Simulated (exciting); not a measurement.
# YTlO2: the Tl L₃ edge from the Bethe–Salpeter equation, part 2 of 3

How far do the exchange and direct terms reshape the Tl L₃ edge of YTlO2?

exciting sodium; X-ray absorption, core-level Bethe-Salpeter equation, exchange and statically screened direct term, Tamm-Dancoff, all-electron LAPW+lo LDA.

So far. Step 3 (A richer basis for the empty states): Against the first ground state the total energy moves by -7 meV an atom and the gap by 0.00 eV.

## 4. Screening, kernels and BSE for Tl atom 1

The absorber has 6 O at 2.94 Å (6-fold, site symmetry -3m).

input.xml reads:

```
<input>
  <title>YTlO2</title>
  <structure speciespath="." autormt="false" epslat="1.0e-5">
    <crystal>
      <basevect>3.3187956569 1.9161075659 12.2842880452</basevect>
      <basevect>-3.3187956569 1.9161075659 12.2842880452</basevect>
      <basevect>0.0000000000 -3.8322151318 12.2842880452</basevect>
    </crystal>
    <species speciesfile="Tl.xml" rmt="2.300">
      <atom coord="0.0000000000 0.0000000000 0.0000000000"/>
    </species>
    <species speciesfile="Y.xml" rmt="2.464">
      <atom coord="0.5000000000 0.5000000000 0.5000000000"/>
    </species>
    <species speciesfile="O.xml" rmt="1.786">
      <atom coord="0.2243170000 0.2243170000 0.2243170000"/>
      <atom coord="0.7756830000 0.7756830000 0.7756830000"/>
    </species>
  </structure>
  <groundstate do="skip" xctype="LDA_PW" ngridk="4 4 4" rgkmax="7" gmaxvr="14" nempty="8" swidth="0.001" maxscl="100" epsengy="1e-5"/>
  <xs xstype="BSE" ngridk="3 3 3" ngridq="3 3 3" vkloff="0.097 0.273 0.493" rgkmax="7" nempty="34" gqmax="3" lmaxapwwf="5" lmaxemat="3" broad="0.10400" tevout="true">
    <energywindow intv="459.809 461.426" points="439"/>
    <screening screentype="full" nempty="56"/>
    <BSE xas="true" xasspecies="1" xasatom="1" xasedge="L3" bsetype="singlet" nstlxas="1 30"/>
    <qpointset>
      <qpoint>0 0 0</qpoint>
    </qpointset>
    <plan>
      <doonly task="xsgeneigvec"/>
      <doonly task="writepmatxs"/>
      <doonly task="scrgeneigvec"/>
      <doonly task="scrwritepmat"/>
      <doonly task="screen"/>
      <doonly task="scrcoulint"/>
    </plan>
  </xs>
</input>
```

input.xml for the exchange start (cutoff and plan only) reads:

```
  gqmax="2"
  <plan>
    <doonly task="exccoulint"/>
  </plan>
```

input.xml for the last start (plan only) reads:

```
  <plan>
    <doonly task="bse"/>
  </plan>
```

The run is started by

```console
$ OMP_NUM_THREADS=1 mpirun -n 4 exciting
$ OMP_NUM_THREADS=1 mpirun -n 4 exciting
$ OMP_NUM_THREADS=4 exciting
```

Numbers of over 12 decimals in the logs are rounded to 6 here.

The log of the run:

```text
| EXCITING SODIUM started for task xsgeneigvec ( 301)                          =
One-shot GS runs for BSE calculations
One-shot GS runs for k+qmt/2 grids
Info(xsgeneigvec): Generating eigenvectors for Q-point      1
Info(xsgeneigvec): Generation of eigenvectors finished
| EXCITING SODIUM started for task writepmatxs ( 320)                          =
Info(writepmatxs): Momentum matrix elements finished
| EXCITING SODIUM started for task scrgeneigvec ( 401)                         =
One-shot GS runs for BSE calculations
One-shot GS runs for k+qmt/2 grids
Info(xsgeneigvec): Generating eigenvectors for Q-point      1
Using screening GS parameters.
Info(xsgeneigvec): Generation of eigenvectors finished
| EXCITING SODIUM started for task scrwritepmat ( 420)                         =
Info(writepmatxs): Momentum matrix elements finished
Info(scrwritepmat): Momentum matrix elements for screening finished
| EXCITING SODIUM started for task screen ( 430)                               =
Info(screenlauncher): Calculating screening for unshifted q-grid.
Info(screenlauncher): Number of q points:       6
Info(screenlauncher): lowest (partially)  unoccupied state:     22
Info(screenlauncher): highest (partially) occupied state  :     21
Info(screenlauncher): number of occupied states considered:   21
Info(screenlauncher): number of unoccupied states considered:   57
Info(screenlauncher): Starting loop over q-points
Info(screenlauncher): Screening for unshifted q-grid finished
Info(screenlauncher): Screening finished
| EXCITING SODIUM started for task scrcoulint ( 440)                           =
Info(scrcoulintlauncher): Setting up screened Coulomb interaction matrix W.
Info(scrcoulintlauncher): Using momentum transfer vectors from list :   1 to  1
Info(scrcoulintlauncher): Calculating screened Coulomb interaction matrix W
Info(scrcoulintlauncher): Momentum transfer list index: iqmt=  1
Info(scrcoulintlauncher): Momentum transfer: vqmtl=   0.000   0.000   0.000
Info(scrcoulintlauncher): Calculating RR block of W
Info(scrcoulint): Inspecting occupations...
Info(setranges_modxs): Number of non-reduced k-points:       27
Info(setranges_modxs): Number of states considered:       56
Info(setranges_modxs): Number of (partially) occupied states:       62
Info(setranges_modxs): Highest (partially) occupied states:       21
Info(setranges_modxs): Number of (partially) unoccupied states:       35
Info(setranges_modxs): Lowest (partially) unoccupied states:       22
Info(scrcoulint): Selecting transitions...
Info(select_transitions): Inspecting transitions in the  band interval:
  lowest occupied state:   7
  highest occupied state:  10
  lowest unoccupied state:  22
  highest unoccupied state:  51
  Opening gap with a scissor of:      0.000/H      0.000/eV
Info(select_transitions): Number of participating transitions:    3240
Info(scrcoulint): Size of file SCCLI will be about     0.081110 GB
Info(scrcoulint): Using q-grid
Info(scrcoulint): Number of reduced q-points:      6
Info(scrcoulint): Number of non-reduced q-points:     27
Info(scrcoulint): Calculating W(G1,G2,qr) fourier coefficients
Info(scrcoulint): Calculating W matrix elements
Info(scrcoulintlauncher): Screened coulomb interaction finished for iqmt=   1
| EXCITING SODIUM started for task exccoulint ( 441)                           =
Info(exccoulintlauncher): Setting up exchange interaction matrix V.
Info(exccoulintlauncher): Using momentum transfer vectors from list :   1 to  1
Info(exccoulintlauncher):Calculating exchange interaction matrix V
Info(exccoulintlauncher): Momentum transfer list index: iqmt=  1
Info(exccoulintlauncher): Momentum transfer: vqmtl=   0.000   0.000   0.000
Info(exccoulintlauncher): Calculating RR block of V
Info(exccoulint): Inspecting occupations...
Info(setranges_modxs): Number of non-reduced k-points:       27
Info(setranges_modxs): Number of states considered:       56
Info(setranges_modxs): Number of (partially) occupied states:       62
Info(setranges_modxs): Highest (partially) occupied states:       21
Info(setranges_modxs): Number of (partially) unoccupied states:       35
Info(setranges_modxs): Lowest (partially) unoccupied states:       22
Info(exccoulint): Selecting transitions...
Info(select_transitions): Inspecting transitions in the  band interval:
  lowest occupied state:   7
  highest occupied state:  10
  lowest unoccupied state:  22
  highest unoccupied state:  51
  Opening gap with a scissor of:      0.000/H      0.000/eV
Info(select_transitions): Number of participating transitions:    3240
Info(exccoulint): Size of file EXCLI will be about     0.081110 GB
Info(exccoulint): Generating plane wave matrix elements for momentum transfer iqmt=   1
  Timing (in seconds)	   :     594.465
Info(exccoulint): Generating V matrix elements
Info(exccoulint): Zeroing Coulomb potential at G+qmt index:  1
Info(exccoulintlauncher): Exchange interaction finished for iqmt=   1
| EXCITING SODIUM started for task bse ( 445)                                  =
Info(bselauncher): Init time:    3.121956
Info(bselauncher): Setting up and diagonalizing BSE Hamiltonian.
Info(bselauncher): Using momentum transfer vectors from list :   1 to  1
Info(bselauncher): Distributing qmt-points over   1 processes.
Info(bselauncher): BSE type: singlet
Info(bselauncher): Momentum transfer list index: iqmt=  1
Info(bselauncher): Momentum transfer: vqmtl=   0.000   0.000   0.000
Info(bse): Inspecting occupations...
Info(setranges_modxs): Number of non-reduced k-points:       27
Info(setranges_modxs): Number of states considered:       56
Info(setranges_modxs): Number of (partially) occupied states:       62
Info(setranges_modxs): Highest (partially) occupied states:       21
Info(setranges_modxs): Number of (partially) unoccupied states:       35
Info(setranges_modxs): Lowest (partially) unoccupied states:       22
Info(select_transitions): Inspecting transitions in the  band interval:
  lowest occupied state:   7
  highest occupied state:  10
  lowest unoccupied state:  22
  highest unoccupied state:  51
  Opening gap with a scissor of:      0.000/H      0.000/eV
Info(select_transitions): Number of participating transitions:    3240
Info(bse): Selecting transitions...
Info(bse):bsegap (eV): 12524.298344
Info(bse): Assembling BSE matrix
  RR/RA blocks of global BSE-Hamiltonian:
  Size of the Hamiltonian:    3240
  Number of k-points:      27
  Distributing matrix to   1 processes
  Local matrix shape   3240 x  3240
Info(bse): max local RAM needed for BSE matrices ~     0.156426 GB
Info(setup_bse_block): Setting up RR part of hamiltonian
Info(setup_bse_block): Singlet spin state
Info(bse): Diagonalizing RR Hamiltonian (TDA)
Info(bse): Invoking Lapack routine ZHEEVR
      3240 eigen solutions found in the interval:
         i1=       1 i2=    3240
Info(bse): Writing excition energies and oscillator strengths to text file.
Info(makespectrum_dist): Making spectrum using formula for coupling with time reversed AR basis.
Info(makespectrum_dist): Using formalism for vanishing momentum transfer.
Info(writederived): Writing quantities derived from the macroscopic dielectric function.
Info(bselauncher): Spectrum finished for iqmt=  1
Info(bselauncher): All done for BSE type singlet
```

It took 27 min on 4 MPI ranks of Intel Xeon at 2.50GHz (Skylake/Cascade Lake), shared host.

Wall time by task: xsgeneigvec 30 s, writepmatxs 38 s, scrgeneigvec 19 s, scrwritepmat 13 s, screen 6.1 min, scrcoulint 8.3 min, exccoulint 10 min, bse 69 s.

The Tl L₃ spectrum of Tl atom 1 (energy from the Kohn–Sham onset, core level to the lowest empty state found on the meshes used, 12524.03 eV; the ground-state mesh sets it, and the shifted mesh has its lowest transition 0.27 eV above it; Im ε scaled to the maximum of the singlet run; cut below the end of the band set):

| E (eV) | isotropic | ε ⊥ c | ε ∥ c |
| --- | --- | --- | --- |
| -11.5 | 0.04 | 0.04 | 0.04 |
| -11.0 | 0.04 | 0.04 | 0.04 |
| -10.5 | 0.04 | 0.04 | 0.04 |
| -10.0 | 0.04 | 0.04 | 0.04 |
| -9.5 | 0.04 | 0.04 | 0.04 |
| -9.0 | 0.05 | 0.05 | 0.05 |
| -8.5 | 0.05 | 0.05 | 0.05 |
| -8.0 | 0.05 | 0.05 | 0.05 |
| -7.5 | 0.06 | 0.06 | 0.06 |
| -7.0 | 0.06 | 0.06 | 0.06 |
| -6.5 | 0.06 | 0.06 | 0.06 |
| -6.0 | 0.07 | 0.07 | 0.07 |
| -5.5 | 0.08 | 0.08 | 0.08 |
| -5.0 | 0.08 | 0.08 | 0.08 |
| -4.5 | 0.09 | 0.09 | 0.09 |
| -4.0 | 0.10 | 0.10 | 0.10 |
| -3.5 | 0.11 | 0.11 | 0.11 |
| -3.0 | 0.12 | 0.12 | 0.12 |
| -2.5 | 0.13 | 0.13 | 0.13 |
| -2.0 | 0.15 | 0.15 | 0.15 |
| -1.5 | 0.17 | 0.17 | 0.17 |
| -1.0 | 0.19 | 0.19 | 0.19 |
| -0.5 | 0.21 | 0.21 | 0.21 |
| 0.0 | 0.24 | 0.24 | 0.24 |
| 0.5 | 0.27 | 0.27 | 0.26 |
| 1.0 | 0.29 | 0.29 | 0.29 |
| 1.5 | 0.32 | 0.32 | 0.31 |
| 2.0 | 0.34 | 0.35 | 0.34 |
| 2.5 | 0.37 | 0.37 | 0.36 |
| 3.0 | 0.39 | 0.40 | 0.38 |
| 3.5 | 0.41 | 0.42 | 0.40 |
| 4.0 | 0.44 | 0.44 | 0.43 |
| 4.5 | 0.47 | 0.47 | 0.46 |
| 5.0 | 0.49 | 0.50 | 0.49 |
| 5.5 | 0.53 | 0.53 | 0.53 |
| 6.0 | 0.56 | 0.56 | 0.57 |
| 6.5 | 0.60 | 0.59 | 0.61 |
| 7.0 | 0.64 | 0.63 | 0.66 |
| 7.5 | 0.69 | 0.68 | 0.70 |
| 8.0 | 0.73 | 0.73 | 0.75 |
| 8.5 | 0.78 | 0.78 | 0.79 |
| 9.0 | 0.83 | 0.83 | 0.84 |
| 9.5 | 0.88 | 0.88 | 0.88 |
| 10.0 | 0.92 | 0.92 | 0.92 |
| 10.5 | 0.95 | 0.95 | 0.95 |
| 11.0 | 0.97 | 0.97 | 0.98 |
| 11.5 | 0.99 | 0.99 | 1.00 |
| 12.0 | 1.00 | 0.99 | 1.01 |
| 12.5 | 1.00 | 0.99 | 1.02 |
| 13.0 | 0.99 | 0.98 | 1.02 |
| 13.5 | 0.98 | 0.97 | 1.00 |
| 14.0 | 0.96 | 0.95 | 0.97 |
| 14.5 | 0.92 | 0.92 | 0.94 |
| 15.0 | 0.88 | 0.88 | 0.89 |
| 15.5 | 0.84 | 0.83 | 0.85 |
| 16.0 | 0.79 | 0.79 | 0.80 |
| 16.5 | 0.75 | 0.74 | 0.76 |
| 17.0 | 0.71 | 0.70 | 0.72 |
| 17.5 | 0.67 | 0.66 | 0.68 |
| 18.0 | 0.64 | 0.63 | 0.65 |
| 18.5 | 0.61 | 0.61 | 0.62 |
| 19.0 | 0.59 | 0.58 | 0.60 |
| 19.5 | 0.56 | 0.56 | 0.58 |
| 20.0 | 0.54 | 0.54 | 0.56 |
| 20.5 | 0.53 | 0.52 | 0.54 |
| 21.0 | 0.51 | 0.50 | 0.52 |
| 21.5 | 0.49 | 0.49 | 0.50 |
| 22.0 | 0.48 | 0.47 | 0.49 |
| 22.5 | 0.46 | 0.45 | 0.47 |

Maxima (height): 12.4 eV (1.00).

The Hamiltonian has 3240 rows. The lowest groups of eigenvalues and the brightest ones, on the scale above (the program counts from the shifted mesh's onset, 0.27 eV higher). Core spinors bring spin-forbidden partners, so dark means forbidden by spin or by symmetry, and the shifted mesh splits states that symmetry would keep together:

| energy (eV) | states within 10 meV | relative strength |
| --- | --- | --- |
| -0.885 | 4 | 0.025 |
| -0.798 | 4 | 0.075 |
| -0.175 | 4 | 4.4e-4 |
| 0.095 | 4 | 0.067 |
| 0.115 | 4 | 0.24 |
| 0.184 | 4 | 0.025 |
| 8.888 | 4 | 0.93 |
| 10.180 | 4 | 0.87 |
| 10.276 | 4 | 0.79 |
| 10.520 | 4 | 0.96 |
| 10.541 | 4 | 0.85 |
| 12.506 | 4 | 1.00 |
| 14.798 | 8 | 0.91 |

## 5. Independent particles

input.xml: that of step 4 with these lines changed.

```diff
@@ -23,3 +23,3 @@
     <screening screentype="full" nempty="56"/>
-    <BSE xas="true" xasspecies="1" xasatom="1" xasedge="L3" bsetype="singlet" nstlxas="1 30"/>
+    <BSE xas="true" xasspecies="1" xasatom="1" xasedge="L3" bsetype="IP" nstlxas="1 30"/>
     <qpointset>
@@ -28,8 +28,3 @@
     <plan>
-      <doonly task="xsgeneigvec"/>
-      <doonly task="writepmatxs"/>
-      <doonly task="scrgeneigvec"/>
-      <doonly task="scrwritepmat"/>
-      <doonly task="screen"/>
-      <doonly task="scrcoulint"/>
+      <doonly task="bse"/>
     </plan>
```

The run is started by

```console
$ OMP_NUM_THREADS=4 exciting
```

The log of the run:

```text
| EXCITING SODIUM started for task bse ( 445)                                  =
Info(bselauncher): Init time:    3.110498
Info(bselauncher): Setting up and diagonalizing BSE Hamiltonian.
Info(bselauncher): Using momentum transfer vectors from list :   1 to  1
Info(bselauncher): Distributing qmt-points over   1 processes.
Info(bselauncher): BSE type: IP
Info(bselauncher): Momentum transfer list index: iqmt=  1
Info(bselauncher): Momentum transfer: vqmtl=   0.000   0.000   0.000
Info(bse): Inspecting occupations...
Info(setranges_modxs): Number of non-reduced k-points:       27
[...]
highest unoccupied state:  51
  Opening gap with a scissor of:      0.000/H      0.000/eV
Info(select_transitions): Number of participating transitions:    3240
Info(bse): Selecting transitions...
Info(bse):bsegap (eV): 12524.298344
Info(bse): IP requested, nothing much to do
Info(bse): Writing excition energies and oscillator strengths to text file.
Info(makespectrum_dist): Making spectrum using formula for coupling with time reversed AR basis.
Info(makespectrum_dist): Using formalism for vanishing momentum transfer.
Info(writederived): Writing quantities derived from the macroscopic dielectric function.
Info(bselauncher): Spectrum finished for iqmt=  1
Info(bselauncher): All done for BSE type IP
```

Wall time 4.5 s (4 threads).

Maxima (height): 15.4 eV (1.00). Against the singlet run the r.m.s. difference is 29 %. Moving the earlier curve by +3.3 eV leaves 4 %. The highest maximum lies at 15.4 eV (1.00), against 12.4 eV (1.00).

## 6. Exchange alone

input.xml: that of step 5 with these lines changed.

```diff
@@ -23,3 +23,3 @@
     <screening screentype="full" nempty="56"/>
-    <BSE xas="true" xasspecies="1" xasatom="1" xasedge="L3" bsetype="IP" nstlxas="1 30"/>
+    <BSE xas="true" xasspecies="1" xasatom="1" xasedge="L3" bsetype="RPA" nstlxas="1 30"/>
     <qpointset>
```

The run is started by

```console
$ OMP_NUM_THREADS=4 exciting
```

The log of the run:

```text
| EXCITING SODIUM started for task bse ( 445)                                  =
Info(bselauncher): Init time:    2.945285
Info(bselauncher): Setting up and diagonalizing BSE Hamiltonian.
Info(bselauncher): Using momentum transfer vectors from list :   1 to  1
Info(bselauncher): Distributing qmt-points over   1 processes.
Info(bselauncher): BSE type: RPA
Info(bselauncher): Momentum transfer list index: iqmt=  1
Info(bselauncher): Momentum transfer: vqmtl=   0.000   0.000   0.000
Info(bse): Inspecting occupations...
Info(setranges_modxs): Number of non-reduced k-points:       27
[...]
Info(setup_bse_block): Setting up RR part of hamiltonian
Info(setup_bse_block): Using RPA approximation
Info(bse): Diagonalizing RR Hamiltonian (TDA)
Info(bse): Invoking Lapack routine ZHEEVR
      3240 eigen solutions found in the interval:
         i1=       1 i2=    3240
Info(bse): Writing excition energies and oscillator strengths to text file.
Info(makespectrum_dist): Making spectrum using formula for coupling with time reversed AR basis.
Info(makespectrum_dist): Using formalism for vanishing momentum transfer.
Info(writederived): Writing quantities derived from the macroscopic dielectric function.
Info(bselauncher): Spectrum finished for iqmt=  1
Info(bselauncher): All done for BSE type RPA
```

It took 56 s on 4 threads.

Maxima (height): 15.4 eV (1.00). The spectrum is that of the independent-particle run within 1 %.

## 7. Direct term alone

input.xml: that of step 6 with these lines changed.

```diff
@@ -23,3 +23,3 @@
     <screening screentype="full" nempty="56"/>
-    <BSE xas="true" xasspecies="1" xasatom="1" xasedge="L3" bsetype="RPA" nstlxas="1 30"/>
+    <BSE xas="true" xasspecies="1" xasatom="1" xasedge="L3" bsetype="triplet" nstlxas="1 30"/>
     <qpointset>
```

The run is started by

```console
$ OMP_NUM_THREADS=4 exciting
```

The log of the run:

```text
| EXCITING SODIUM started for task bse ( 445)                                  =
Info(bselauncher): Init time:    2.972514
Info(bselauncher): Setting up and diagonalizing BSE Hamiltonian.
Info(bselauncher): Using momentum transfer vectors from list :   1 to  1
Info(bselauncher): Distributing qmt-points over   1 processes.
Info(bselauncher): BSE type: triplet
Info(bselauncher): Momentum transfer list index: iqmt=  1
Info(bselauncher): Momentum transfer: vqmtl=   0.000   0.000   0.000
Info(bse): Inspecting occupations...
[...]
Info(setup_bse_block): Setting up RR part of hamiltonian
Info(setup_bse_block): Triplet spin state
Info(bse): Diagonalizing RR Hamiltonian (TDA)
Info(bse): Invoking Lapack routine ZHEEVR
      3240 eigen solutions found in the interval:
         i1=       1 i2=    3240
Info(bse): Writing excition energies and oscillator strengths to text file.
Info(makespectrum_dist): Making spectrum using formula for coupling with time reversed AR basis.
Info(makespectrum_dist): Using formalism for vanishing momentum transfer.
Info(writederived): Writing quantities derived from the macroscopic dielectric function.
Info(bselauncher): Spectrum finished for iqmt=  1
Info(bselauncher): All done for BSE type triplet
```

The job ended after 74 s (4 threads).

Maxima (height): 12.4 eV (1.00). The spectrum is that of the singlet run within 1 %.

[end of part 2 of 3]

[Banner, clock and machine lines of the logs are left out without a mark of their own.]

[Logs are printed without paths, hosts, clocks, repeated set-up lines and the standing remarks that a program may print on its own settings, such as how far it seeks lower states.]

[Hosts, paths, dates, database ids (printed as entryN), source tags and the programs' standing remarks are cut or masked in the printed files.]
